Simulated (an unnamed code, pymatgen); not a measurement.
**From a powder pattern to the unit cell**

A single-phase powder gives the lines below with neutrons of λ = 1.1545 Å (absorption by B left out). Its formula is LaB3Pd. Its calculated density is 7.06 g/cm³.

Simulated with pymatgen: kinematic powder neutron diffraction, constant wavelength, bound coherent scattering lengths of natural elements, Lorentz factor 1/(sin² θ cos θ), nuclear scattering alone; no thermal factor. Listed are all lines between 0° and 55°.

```csv
2θ (°),d (Å),I
12.694,5.2215,12.1
19.837,3.3513,2.3
25.548,2.6107,9.5
26.678,2.5020,8.9
26.903,2.4815,100.0
29.646,2.2564,66.4
37.272,1.8064,22.4
37.439,1.7986,12.0
38.086,1.7692,70.8
38.739,1.7405,1.1
40.302,1.6756,5.3
43.302,1.5646,1.0
46.424,1.4646,12.7
47.245,1.4406,71.5
47.658,1.4288,81.5
49.659,1.3747,0.4
52.490,1.3054,12.2
54.473,1.2613,12.6
54.958,1.2510,37.7
```

Q: What are the crystal system, the lattice parameters and the possible space groups?

The lines index on tetragonal axes, where 1/d² = (h² + k²)/a² + l²/c². Least squares over the listed lines gives 1/a² = 0.079870 and 1/c² = 0.009170 Å⁻².

```
2θ (°)  1/d² obs  hkl  1/d² calc
12.694   0.03668  002    0.03668
19.837   0.08904  101    0.08904
25.548   0.14671  004    0.14671
26.678   0.15974  110    0.15974
26.903   0.16240  103    0.16240
29.646   0.19642  112    0.19642
37.272   0.30645  114    0.30645
37.439   0.30911  105    0.30911
38.086   0.31948  200    0.31948
38.739   0.33011  006    0.33010
40.302   0.35616  202    0.35616
43.302   0.40852  211    0.40852
46.424   0.46619  204    0.46619
47.245   0.48187  213    0.48187
47.658   0.48984  116    0.48984
49.659   0.52918  107    0.52918
52.490   0.58685  008    0.58685
54.473   0.62859  215    0.62859
54.958   0.63896  220    0.63896
```

Cell: a = 3.5384 Å, c = 10.4430 Å; volume 130.7 Å³.

All indices obey h+k+l=2n, so the lattice is body-centred (I). The space group sets no further condition on zones or rows. Absences alone leave I4, I-4, I4/m, I422, I4mm, I-4m2, I-42m and I4/mmm; intensities must choose among them.

Z = ρV/(1.6605 M) = 7.06 × 130.7/(1.6605 × 277.76) = 2.00, so Z = 2.

The pattern was computed from this structure, LaB3Pd, I-4m2 (no. 119):

```
site  atom    x    y       z
  2a    La    0    0       0
  2d    Pd  1/2    0     1/4
  2c     B    0  1/2     1/4
  4e     B    0    0  0.3511
```

The structure is made up (other elements in a known structure type) and was relaxed with DFT (PBEsol) in that symmetry; it need not be stable.

Measured cost of the runs behind these results (LaB3Pd), all on 4 threads of Intel Xeon Platinum 8375C at 2.90GHz (Ice Lake), shared host:

| program | run | level | atoms | k-mesh | cutoff | wall time |
| --- | --- | --- | --- | --- | --- | --- |
| pymatgen | neutron powder pattern | – | – | – | – | 1.2 s |
| unnamed code | cell relaxation | PBEsol | 5 | 10×10×10 | 420 eV | 59 s |

[Logs are printed without paths, hosts, clocks, repeated set-up lines and the standing remarks that a program may print on its own settings, such as how far it seeks lower states.]

[A formula made up here can match a known compound.]
